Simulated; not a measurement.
## Random alloy of the zinc-blende GaP-GaAs line, x = 0.625 (64 atoms): geometry optimisation

Wanted: the relaxed structure of random alloy of the zinc-blende GaP-GaAs line, x = 0.625 (64 atoms) and its electronic structure.

Calculated with an electronic-structure code; Kohn-Sham DFT, PBE, PAW (set soft_2), plane waves.

### Step 1. The starting structure

The cell holds 64 atoms: 32 Ga, 12 P and 20 As. Its edges and angles: a = 11.320 Å, b = 11.320 Å, c = 11.320 Å, α = 90.0°, β = 90.0°, γ = 90.0°. It derives from GaP (zinc-blende GaP-GaAs) and GaAs, repeated 2×2×2. Zinc-blende GaP-GaAs: 64 atoms, 20 of 32 P sites given to As at random, cell and internal coordinates interpolated linearly between the end members (Vegard's rule); not relaxed, displaced by a Gaussian of 0.02 Å. Lattice constants are starting values near those of PBE.

What the set-up can't give: The host structure and its lattice constant were typed by rule, without a check against the phase diagram. Only the Γ point is sampled in the main run, in a cell whose shortest periodic width is 11 Å.

### Step 2. Single point at the start

The forces at the start show how far the geometry lies from a minimum of this functional.

File input.yaml:

```yaml
crystal:
  lattice:
    - [11.32, 0.0, 0.0]
    - [0.0, 11.32, 0.0]
    - [0.0, 0.0, 11.32]
  atoms:
    - { symbol: Ga, position: [0.00287, 0.99892, 0.99907] }
    - { symbol: P, position: [0.1231, 0.12653, 0.12093] }
    - { symbol: Ga, position: [0.00308, 0.24866, 0.25056] }
    - { symbol: As, position: [0.12456, 0.37758, 0.37136] }
    - { symbol: Ga, position: [0.24943, 0.99932, 0.252] }
    - { symbol: As, position: [0.37306, 0.1247, 0.37345] }
    - { symbol: Ga, position: [0.25007, 0.25103, 0.99806] }
    - { symbol: As, position: [0.37702, 0.37659, 0.12589] }
    - { symbol: Ga, position: [0.00159, 0.99879, 0.49978] }
    - { symbol: As, position: [0.12335, 0.12453, 0.62594] }
    - { symbol: Ga, position: [0.99878, 0.2493, 0.74879] }
    - { symbol: P, position: [0.12351, 0.37381, 0.87498] }
    - { symbol: Ga, position: [0.24803, 0.00041, 0.75293] }
    - { symbol: As, position: [0.37631, 0.12466, 0.87343] }
    - { symbol: Ga, position: [0.24868, 0.25299, 0.50009] }
    - { symbol: As, position: [0.37387, 0.37534, 0.62871] }
    - { symbol: Ga, position: [0.00021, 0.50109, 0.00053] }
    - { symbol: P, position: [0.12438, 0.62298, 0.12438] }
    - { symbol: Ga, position: [0.99963, 0.75104, 0.25148] }
    - { symbol: P, position: [0.12665, 0.8755, 0.37656] }
    - { symbol: Ga, position: [0.24867, 0.50221, 0.25091] }
    - { symbol: As, position: [0.37447, 0.62586, 0.37487] }
    - { symbol: Ga, position: [0.252, 0.75269, 0.00386] }
    - { symbol: As, position: [0.37253, 0.87245, 0.12411] }
    - { symbol: Ga, position: [0.00028, 0.50155, 0.50056] }
    - { symbol: As, position: [0.12143, 0.62446, 0.62646] }
    - { symbol: Ga, position: [0.00041, 0.75135, 0.74961] }
    - { symbol: As, position: [0.12465, 0.87533, 0.87572] }
    - { symbol: Ga, position: [0.25035, 0.50021, 0.74882] }
    - { symbol: As, position: [0.37567, 0.62522, 0.877] }
    - { symbol: Ga, position: [0.25212, 0.75033, 0.49934] }
    - { symbol: P, position: [0.37387, 0.87575, 0.62514] }
    - { symbol: Ga, position: [0.49939, 8.0e-05, 0.9989] }
    - { symbol: P, position: [0.62623, 0.12421, 0.12716] }
    - { symbol: Ga, position: [0.50071, 0.25105, 0.24807] }
    - { symbol: As, position: [0.6253, 0.37631, 0.37332] }
    - { symbol: Ga, position: [0.74953, 6.0e-05, 0.24757] }
    - { symbol: As, position: [0.87556, 0.12649, 0.37348] }
    - { symbol: Ga, position: [0.75062, 0.24768, 0.99993] }
    - { symbol: As, position: [0.87215, 0.37698, 0.12572] }
    - { symbol: Ga, position: [0.49996, 0.99863, 0.50225] }
    - { symbol: As, position: [0.62848, 0.12172, 0.62718] }
    - { symbol: Ga, position: [0.50288, 0.2506, 0.74788] }
    - { symbol: As, position: [0.62653, 0.37468, 0.87393] }
    - { symbol: Ga, position: [0.74783, 0.00097, 0.7514] }
    - { symbol: P, position: [0.8739, 0.12592, 0.87298] }
    - { symbol: Ga, position: [0.75142, 0.25008, 0.49967] }
    - { symbol: As, position: [0.87482, 0.37654, 0.62633] }
    - { symbol: Ga, position: [0.50094, 0.50024, 0.00014] }
    - { symbol: As, position: [0.62609, 0.62541, 0.12621] }
    - { symbol: Ga, position: [0.49945, 0.7457, 0.25184] }
    - { symbol: P, position: [0.62886, 0.87578, 0.37482] }
    - { symbol: Ga, position: [0.74976, 0.49979, 0.25003] }
    - { symbol: P, position: [0.87302, 0.62409, 0.37324] }
    - { symbol: Ga, position: [0.75044, 0.74948, 0.00087] }
    - { symbol: P, position: [0.87469, 0.87674, 0.12538] }
    - { symbol: Ga, position: [0.50387, 0.49665, 0.49886] }
    - { symbol: As, position: [0.62659, 0.62947, 0.62456] }
    - { symbol: Ga, position: [0.50008, 0.7496, 0.75235] }
    - { symbol: P, position: [0.62449, 0.8762, 0.87443] }
    - { symbol: Ga, position: [0.74775, 0.50055, 0.75089] }
    - { symbol: P, position: [0.87728, 0.6248, 0.87391] }
    - { symbol: Ga, position: [0.75099, 0.75043, 0.5005] }
    - { symbol: As, position: [0.87487, 0.87705, 0.62565] }
kpoints:
  mp_grid: { grid: [1, 1, 1] }
hamiltonian:
  xc: pbe
scf:
  occupations: { method: fermi_dirac, width: 0.025 }
output:
  forces: true
```

Started as:

```console
dft run input.yaml --threads 4 --pin off --max-ram 8192MiB --backend cpu --events-out ev --progress --plain --runs-dir out
```

Numbers of over 12 decimals in the logs are rounded to 6 here.

The program printed:

```text
Engine: dft, x86_64-unknown-linux-gnu
Pseudopotentials: kind: paw
Pseudopotential: Ga, paw, valence charge 13, recommended cutoff 420 eV (normal), Ga.paw
Pseudopotential: P, paw, valence charge 5, recommended cutoff 420 eV (normal), P.paw
Pseudopotential: As, paw, valence charge 15, recommended cutoff 420 eV (normal), As.paw
[... 5 lines on functional and potentials left out ...]
Crystal: 64 atoms, lattice volume = 1450.572 Å³
Basis set: ecut = 420 eV, 28353 PW (Γ), exchange–correlation on 160×160×160 points (8 copies of the dense FFT grid, shifted against one another)
Bands: 452, of which v1, the nominal top of the filled ones, is band 388 counted from 1 (387 counted from 0)
Symmetry: 1 space group operations
Space group: P1 (ITA 1), of the structure as read, at distance tolerance 1.1e-4 Å
k-points: 1
[... 7 lines on functional and potentials left out ...]
Initial density: superposition of atomic densities (neutral atoms: chi_scale 0, normalization atom), corrected by the library's trained network
Initial wavefunctions: pseudopotential atomic-orbital guess
Functional: x = pbe(κ = 0.804, μ = 0.219515), c = pbe(β = 0.066725)
SCF iter   1: F=—  HF=-227264.891677 eV  |F-HF|=—  |Δ(HF+E_count)|=         —  Δρ=1.89e-3  dr2=3.46e-2  ethr=1.77e-3  ⟨swp⟩=6.0  Hψ=1641  notcnv=0  defer=8
preconditioner: auto → Resta (q_TF=auto, 2.458 Å⁻¹)  ε∞=3.9  [insulator: Δε(μ)=0.614 eV  Ē_g=13.768 eV  σ=0.025 eV  W_gap=1.00  n_scr=364 (ndim 8)  ℏωp=23.4 eV  f_vac=0.065  D(μ)=0.00/eV (n_scr^D=0)  ε∞_Penn≈3.9]
SCF iter   2: F=—  HF=-227264.844165 eV  |F-HF|=—  |Δ(HF+E_count)|=   4.75e-2  Δρ=7.47e-4  dr2=7.76e-3  ethr=4.45e-6  ⟨swp⟩=3.0  Hψ=911  notcnv=0  defer=47
SCF iter   3: F=—  HF=-227264.844844 eV  |F-HF|=—  |Δ(HF+E_count)|=   6.78e-4  Δρ=4.92e-4  dr2=1.79e-3  ethr=9.99e-7  ⟨swp⟩=2.0  Hψ=781  notcnv=0  defer=45
automatic band count: iteration 3 solves 450 bands in place of 452: the levels show a gap, and the empty bands left out lie too high to hold charge; the band table lists the bands solved (type scf.n_extra_bands for more)
SCF iter   4: F=—  HF=-227264.843589 eV  |F-HF|=—  |Δ(HF+E_count)|=   1.25e-3  Δρ=1.52e-4  dr2=2.57e-4  ethr=2.30e-7  ⟨swp⟩=2.0  Hψ=679  notcnv=0  defer=45
SCF iter   5: F=—  HF=-227264.843666 eV  |F-HF|=—  |Δ(HF+E_count)|=   7.69e-5  Δρ=3.70e-5  dr2=2.27e-5  ethr=3.31e-8  ⟨swp⟩=2.0  Hψ=781  notcnv=0  defer=45
SCF iter   6: F=—  HF=-227264.842900 eV  |F-HF|=—  |Δ(HF+E_count)|=   7.66e-4  Δρ=2.64e-5  dr2=7.40e-6  ethr=2.93e-9  ⟨swp⟩=3.0  Hψ=784  notcnv=0  defer=45
SCF iter   7: F=—  HF=-227264.842904 eV  |F-HF|=—  |Δ(HF+E_count)|=   4.54e-6  Δρ=6.90e-6  dr2=6.88e-7  ethr=9.54e-10  ⟨swp⟩=2.0  Hψ=681  notcnv=0  defer=45
SCF iter   8: F=—  HF=-227264.842905 eV  |F-HF|=—  |Δ(HF+E_count)|=   1.26e-6  Δρ=2.23e-6  dr2=1.44e-7  ethr=8.86e-11  ⟨swp⟩=3.0  Hψ=798  notcnv=0  defer=45
SCF iter   9: F=-227264.842905 eV  HF=-227264.842905 eV  |F-HF|=8.03e-9  |Δ(HF+E_count)|=   2.01e-8  Δρ=8.79e-7  dr2=9.81e-9  ethr=1.29e-11  ⟨swp⟩=4.0  Hψ=1301  notcnv=0
SCF 1 converged in 9 iterations: F = -227264.842905 eV  dr2 = 9.81e-9
  greatest PAW one-centre occupation: 0.999 electrons in one spin orbital (limit 2), on the As atom at site 35 (counted from 0), in its partial waves of l = 2
SCF converged after 9 iterations
Free energy (F): -227264.842905 eV
Harris-Foulkes:  -227264.842905 eV  (|F-HF|=8.03e-9)
Internal energy: -227264.842897 eV  (E = F + TS)
E sigma→0 (E₀):  -227264.842901 eV
Entropy (-TS):   -0.000008 eV (-0.000 meV/atom)
Fermi energy:    7.626021 eV
--- Per-component energies (eV) ---
  E_band       = -7331.287851
  E_kinetic    = 6599.270829
  E_local      = -112277.808003  (includes V_loc(G=0)·N_el)
  E_nonlocal   = 604.209055
  E_hartree    = 55281.865900
  E_xc         = -4515.429950
  E_vxc        = -4148.515860  (∫ρ·V_xc dr)
  E_paw        = -107215.759768  (= ΣΔE_a)
  E_vpaw       = -8672.160581  (= ΣTr[D̂ρ^β])
  E_aug_tail   = -0.003904  (compensation charges beyond the density's cutoff)
  E_ewald      = -65741.187056
  E_smearing   = -0.000008  (= −TS)
  E_closure    = -0.000000  (closes the sum)
  Σ components = -227264.842905   (vs F -227264.842905, Δ=0.00e0)
--- Forces (eV/Å), atoms counted from 1 ---
  atom   1  Ga    -0.79796714     0.57186663     0.35486093
  atom   2  P      0.30650741    -0.16723771     0.34636784
  atom   3  Ga    -0.05834513    -0.11670818    -0.70008532
  atom   4  As     0.01925540    -0.09555198     0.45640439
  atom   5  Ga    -0.77024543     0.04255117    -0.42028640
  atom   6  As     0.32580303     0.16771174     0.29060908
  atom   7  Ga    -0.51791450     0.03150990     0.08194968
  atom   8  As    -0.35851283    -0.03612300    -0.15470143
  atom   9  Ga     0.10480916    -0.14454048    -0.37587520
  atom  10  As     0.23985771     0.08544004    -0.13810342
  atom  11  Ga    -0.02646859     0.09654311     0.76282675
  atom  12  P      0.08051359     0.14947117    -0.06303822
  atom  13  Ga     0.45712208    -0.28487970    -0.59962189
  atom  14  As     0.00608544     0.20376429     0.06132552
[...]
atom  63  Ga     0.19738906     0.15891133    -0.82313551
  atom  64  As    -0.01013886    -0.12250691     0.00950916
  max |Σ_I F_I| component: 1.20e-6 eV/Å
```

Elapsed: 20 s, on 4 threads of Intel Xeon Platinum 8259CL at 2.50GHz (Skylake/Cascade Lake), shared host; peak memory 2.1 GiB.

Numbers from this run:

* free energy: -227264.8429 eV
* free energy per atom: -3551.0132 eV/atom
* SCF cycles: 9
* r.m.s. force component: 0.335 eV/Å
* longest force: 1.17 eV/Å
* Fermi energy: 7.626 eV

The r.m.s. force component of 0.34 eV/Å sets the starting point.

Length of the force by element:

| element | coordination | atoms | mean length of the force (eV/Å) | spread | least | most |
| --- | --- | --- | --- | --- | --- | --- |
| As | all | 20 | 0.425 | 0.213 | 0.123 | 0.971 |
| Ga | all | 32 | 0.643 | 0.275 | 0.0981 | 1.17 |
| P | all | 12 | 0.323 | 0.0987 | 0.181 | 0.492 |

### Step 3. Cell and atoms relaxed

Cell and atoms are freed together, to release stress as well as forces.

Changes to input.yaml since step 2:

```diff
@@ -15 +15,5 @@
   forces: true
+relax:
+  f_tol: 0.04
+  max_steps: 150
+  cell: {}
```

The program printed:

```text
[...]
Crystal: 64 atoms, lattice volume = 1450.572 Å³
Basis set: ecut = 420 eV, 28353 PW (Γ), exchange–correlation on 160×160×160 points (8 copies of the dense FFT grid, shifted against one another)
Bands: 466, of which v1, the nominal top of the filled ones, is band 388 counted from 1 (387 counted from 0)
Symmetry: 1 space group operations
[...]
k-points: 1
[...]
SCF iter   1: F=—  HF=-227264.889291 eV  |F-HF|=—  |Δ(HF+E_count)|=         —  Δρ=1.90e-3  dr2=3.56e-2  ethr=1.77e-3  ⟨swp⟩=7.0  Hψ=1847  notcnv=0  defer=6
[...]
SCF iter   9: F=-227264.842905 eV  HF=-227264.842905 eV  |F-HF|=5.44e-9  |Δ(HF+E_count)|=   9.63e-9  Δρ=9.14e-7  dr2=1.01e-8  ethr=1.29e-11  ⟨swp⟩=4.0  Hψ=1483  notcnv=0
SCF 1 converged in 9 iterations: F = -227264.842905 eV  dr2 = 1.01e-8
[...]
relax step   1: F+E_penalty+E_count = -227264.84290533 eV  Δ(F+E_penalty+E_count) = +0.000e0 eV  max|allowed force component| = 8.760e-1 eV/Å  Δτ_max = 0.0000 Å  P = +0.142 GPa  Ω = 1450.572 Å³  (9 SCF iters, dr2 threshold 1.00e-7 eV, accepted)
[...]
relax step   2: F+E_penalty+E_count = -227265.73600905 eV  Δ(F+E_penalty+E_count) = -8.931e-1 eV  max|allowed force component| = 1.958e-1 eV/Å  Δτ_max = 0.1000 Å  P = -0.063 GPa  Ω = 1450.634 Å³  energy of the carried Pulay correction = -1.312e-5 eV  (7 SCF iters, dr2 threshold 6.40e-6 eV, accepted)
[...]
relax step   3: F+E_penalty+E_count = -227265.77875011 eV  Δ(F+E_penalty+E_count) = -4.274e-2 eV  max|allowed force component| = 1.486e-2 eV/Å  Δτ_max = 0.0346 Å  P = -0.021 GPa  Ω = 1449.690 Å³  energy of the carried Pulay correction = +1.872e-4 eV  (6 SCF iters, dr2 threshold 2.39e-6 eV, accepted)
[...]
relax step   4: F+E_penalty+E_count = -227265.77875042 eV  Δ(F+E_penalty+E_count) = -3.091e-7 eV  max|allowed force component| = 1.480e-2 eV/Å  Δτ_max = 0.0000 Å  P = -0.021 GPa  Ω = 1449.690 Å³  stress off target by 3.61e-2 GPa  SCF on the basis re-selected at this cell (its energy is not comparable with the rows above)  (6 SCF iters)
basis re-selected at this cell: Δ(F+E_penalty+E_count) = -3.091e-7 eV, ΔP = +0.000 GPa vs the last step (what re-selecting the basis moved, of the pressure what is left beyond the Pulay correction that the steps carried, after the strain that the cell walked since its last selection, [...]
SCF converged after 6 iterations
Free energy (F): -227265.778750 eV
[...]
Internal energy: -227265.778741 eV  (E = F + TS)
E sigma→0 (E₀):  -227265.778745 eV
Entropy (-TS):   -0.000010 eV (-0.000 meV/atom)
Fermi energy:    7.637471 eV
[...]
--- Forces (eV/Å), atoms counted from 1 ---
  atom   1  Ga    -0.00243232    -0.00429733     0.00773301
  atom   2  P     -0.00642001     0.00092585     0.00143684
  atom   3  Ga     0.00089006     0.00298870    -0.00995878
  atom   4  As     0.00044868     0.00152807    -0.00367989
  atom   5  Ga     0.00761382     0.00759484    -0.00365023
  atom   6  As    -0.00238826    -0.00753619    -0.00240009
  atom   7  Ga     0.00395229     0.00688353     0.00343239
  atom   8  As    -0.00023291    -0.00560894    -0.00115643
  atom   9  Ga    -0.00321686    -0.00413123    -0.01067658
  atom  10  As    -0.00077667    -0.00394659     0.00731362
  atom  11  Ga    -0.00161799     0.01127569     0.00111608
  atom  12  P     -0.00379188     0.00150020     0.00197444
  atom  13  Ga     0.00748501     0.00002147    -0.01343235
  atom  14  As    -0.00735440    -0.00724394     0.00136527
[...]
atom  63  Ga     0.00089703     0.00861778     0.00006590
  atom  64  As     0.00260821    -0.00127123    -0.00503225
  max |Σ_I F_I| component: 6.25e-7 eV/Å
--- Stress (GPa, compression-positive) ---
       -0.025164      -0.013086       0.010173
       -0.013086      -0.011351      -0.015930
        0.010173      -0.015930      -0.025022
  P = ⅓ Tr σ = -0.0205 GPa (-0.205 kbar)
--- Relaxed structure (3 steps of the walk, 3 accepted, 1 SCFs on fresh bases) ---
  F+E_penalty+E_count = -227265.77875042 eV   max|allowed force component| = 1.480e-2 eV/Å   (the final SCF, on the basis selected at the relaxed cell)
  cell:  # Å, volume = 1449.6901 Å³
    - [11.318343, 0.00164206, -0.00127826]
    - [0.00164206, 11.316445, 0.00194044]
    - [-0.00127826, 0.00194044, 11.318328]
  atoms:
    - { symbol: Ga, position: [-0.00331266, 1.002593, 1.003821] }
    - { symbol: P, position: [0.122948, 0.123687, 0.123929] }
    - { symbol: Ga, position: [0.00281089, 0.246752, 0.246081] }
    - { symbol: As, position: [0.123921, 0.376322, 0.372824] }
[...]
- { symbol: As, position: [0.874101, 0.874321, 0.625184] }
```

It took 79 s on 4 threads; peak memory 2.2 GiB; 4.9 min of CPU time.

Step by step:

```
step  energy less that of the first step (eV)  largest force component (eV/Å)  pressure (GPa)  volume (Å³)
   1                                   0.0000                          0.8760            0.14      1450.57
   2                                  -0.8931                          0.1958           -0.06      1450.63
   3                                  -0.9358                          0.0149           -0.02      1449.69
  4*                                  -0.9358                          0.0148           -0.02      1449.69
```

Relaxation steps marked * repeat the geometry before them on a plane-wave basis chosen anew for their cell, so energy and pressure can jump there.

| cell as run | before | after | change |
| --- | --- | --- | --- |
| a (Å) | 11.320 | 11.318 | -0.0 % |
| b (Å) | 11.320 | 11.316 | -0.0 % |
| c (Å) | 11.320 | 11.318 | -0.0 % |
| α (°) | 90.00 | 89.98 | -0.0 % |
| β (°) | 90.00 | 90.01 | +0.0 % |
| γ (°) | 90.00 | 89.98 | -0.0 % |
| volume (Å³/atom) | 22.67 | 22.65 | -0.1 % |

The atoms that moved most (Å, as changes of fractional coordinates times the final cell):

```
atom      dx      dy      dz  length
Ga51   0.047   0.094   0.010   0.106
Ga11   0.007  -0.001   0.097   0.098
 Ga1  -0.070   0.042   0.054   0.098
Ga13   0.062  -0.047  -0.057   0.097
Ga61   0.067   0.048   0.039   0.091
Ga59   0.005   0.086  -0.020   0.088
 Ga7  -0.081  -0.025   0.024   0.088
Ga63  -0.004   0.008  -0.084   0.084
```

The relaxation changed the energy by -14.6 meV/atom, and atoms moved by 0.059 Å r.m.s., 0.11 Å at most.

### Step 4. Distances and neighbours after relaxation

Bonds before and after, by the cutoffs listed below:

| pair | bonds before | bonds after | mean before (Å) | mean after (Å) | spread before (Å) | spread after (Å) |
| --- | --- | --- | --- | --- | --- | --- |
| Ga-As | 80 | 80 | 2.451 | 2.475 | 0.028 | 0.008 |
| Ga-P | 48 | 48 | 2.451 | 2.410 | 0.024 | 0.010 |

Density 4.70 g/cm³, 22.65 Å³ an atom.

Pair distribution functions g(r), in bins of 0.2 Å:

```
r (Å)  total  Ga-Ga  Ga-As   Ga-P  As-As  As-P    P-P
 2.30   0.35   0.00   0.00   1.86   0.00  0.00   0.00
 2.50   5.65   0.00  11.75  10.45   0.00  0.00   0.00
 2.70   0.00   0.00   0.00   0.00   0.00  0.00   0.00
 2.90   0.00   0.00   0.00   0.00   0.00  0.00   0.00
 3.10   0.00   0.00   0.00   0.00   0.00  0.00   0.00
 3.30   0.00   0.00   0.00   0.00   0.00  0.00   0.00
 3.50   0.00   0.00   0.00   0.00   0.00  0.00   0.00
 3.70   0.00   0.00   0.00   0.00   0.00  0.00   0.00
 3.90   2.96   5.61   0.00   0.00   2.56  7.30  12.75
 4.10   3.80   7.88   0.00   0.00  11.05  5.95   1.49
 4.30   0.00   0.00   0.00   0.00   0.00  0.00   0.00
 4.50   0.12   0.00   0.34   0.07   0.00  0.00   0.00
 4.70   4.77   0.00   9.40   9.76   0.00  0.00   0.00
 4.90   0.02   0.00   0.08   0.00   0.00  0.00   0.00
 5.10   0.00   0.00   0.00   0.00   0.00  0.00   0.00
 5.30   0.00   0.00   0.00   0.00   0.00  0.00   0.00
 5.50   0.20   0.58   0.00   0.00   0.19  0.31   0.00
 5.70   1.49   2.79   0.00   0.00   3.06  3.29   3.00
 5.90   0.00   0.00   0.00   0.00   0.00  0.00   0.00
 6.10   2.03   0.00   3.78   4.54   0.00  0.00   0.00
 6.30   0.81   0.00   1.91   1.16   0.00  0.00   0.00
 6.50   0.00   0.00   0.00   0.00   0.00  0.00   0.00
 6.70   0.01   0.02   0.00   0.00   0.00  0.00   0.00
 6.90   4.21   7.92   0.00   0.00   8.62  9.32   8.33
 7.10   0.29   1.07   0.00   0.00   0.12  0.10   0.00
 7.30   2.25   0.00   4.55   4.44   0.00  0.00   0.00
 7.50   0.41   0.00   0.79   0.90   0.00  0.00   0.00
 7.70   0.00   0.00   0.00   0.00   0.00  0.00   0.00
```

Bonds by pair of elements; cutoffs follow the first minimum of g(r), held within bounds set by covalent radii, and pairs that aren't listed don't count as bonded:

```csv
pair A-B,cutoff (Å),bonds,mean length (Å),spread (Å),shortest (Å),B about A,A about B
Ga-As,2.88,80,2.48,0.008,2.46,2.5,4
Ga-P,2.83,48,2.41,0.01,2.39,1.5,4
```

How many atoms have how many bonded neighbours:

| element | mean | 4 |
| --- | --- | --- |
| As | 4 | 20 |
| Ga | 4 | 32 |
| P | 4 | 12 |

Bond angles, per cent of each kind in bins of 5°:

```csv
angle (°),Ga-As-Ga,As-Ga-P,As-Ga-As,Ga-P-Ga,P-Ga-P
105–110,71.7,53.4,93.4,76.4,25.0
110–115,28.3,46.6,6.6,23.6,75.0
```

Bond angles (no mean is given where the spread exceeds 20°):

```csv
angle,count,mean (°),spread (°)
Ga-As-Ga,120,110,1.1
As-Ga-P,88,110,1.1
As-Ga-As,76,109,1.1
Ga-P-Ga,72,110,1.1
P-Ga-P,28,111,1
```

Rings of the network by King's shortest-path rule, up to 12 atoms, one path for each pair of neighbours; H, halogens, alkali and alkaline-earth atoms are left out, and the last column divides by all other atoms, bonded or not:

```csv
ring size (atoms),rings,per network atom
6,126,1.97
```

For some of the pairs, g(r) has its first main peak near 4.00 Å (Ga-Ga), 2.48 Å (Ga-As), 2.42 Å (Ga-P), 4.02 Å (As-As), 4.00 Å (As-P) and 3.97 Å (P-P). With the cutoffs above, all As atoms have 4, all Ga atoms have 4 and all P atoms have 4 bonded neighbours. The Ga-As-Ga angle averages 110° with a spread of 1.1°. All rings counted have 6 atoms.

(Continued in part 2 of 3.)

[Logs are printed without paths, hosts, clocks, repeated set-up lines and the standing remarks that a program may print on its own settings, such as how far it seeks lower states.]

[Hosts, paths, dates, database ids (printed as entryN), source tags and the programs' standing remarks are cut or masked in the printed files.]
